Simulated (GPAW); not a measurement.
Computed results, one entry a study.

**2H-TaS2 monolayer: work function by functional and basis**

The cell holds 3 atoms: 2 S and 1 Ta. Its edges and angles: a = 3.343 Å, b = 3.343 Å, c = 17.128 Å, α = 90.0°, β = 90.0°, γ = 120.0°. Vacuum lies along c.

```xyz
3
Lattice="3.3425 0.0000 0.0000 -1.6713 2.8947 0.0000 0.0000 0.0000 17.1284" Properties=species:S:1:pos:R:3
S     0.0000    1.9298    7.0000
Ta    0.0000    0.0000    8.5642
S     0.0000    1.9298   10.1284
```

| Item | Value |
| --- | --- |
| method | GPAW, PAW setups; slab in vacuum (and 2 further levels or steps) |
| program | GPAW 26.7.0 |
| settings of one run | mode pw, cutoff 400 eV, PBE, k mesh (9, 9), fermi-dirac smearing, smearing width 0.05 eV, nbands 160, dipole on, probe 4.8 Å, vac 7 Å |
| cost | 9 runs, 4.2 min in all on 1 thread of INTEL XEON PLATINUM 8581C at 2.10GHz (Emerald Rapids), shared host (the runs of this entry) |
| notes | The cell holds an odd number of electrons, so without spin polarisation it must come out metallic and without a moment, whatever its true state. The layer’s cell and atoms come from the relaxation; spin-orbit coupling and temperature are left out. |
| work function, both faces | 5.95 eV |
| dipole along the normal | -1.1e-5 e Å, near the numerical noise |

With plane waves and PBE the work function is 5.95 eV on the upper face and 5.95 eV on the lower. Over the sound runs of the table the upper face's work function spans 5.852 (revPBE) to 6.258 eV (vdW-DF2).

[Logs are printed without paths, hosts, clocks, repeated set-up lines and the standing remarks that a program may print on its own settings, such as how far it seeks lower states.]

[Hosts, paths, dates, database ids (printed as entryN), source tags and the programs' standing remarks are cut or masked in the printed files.]
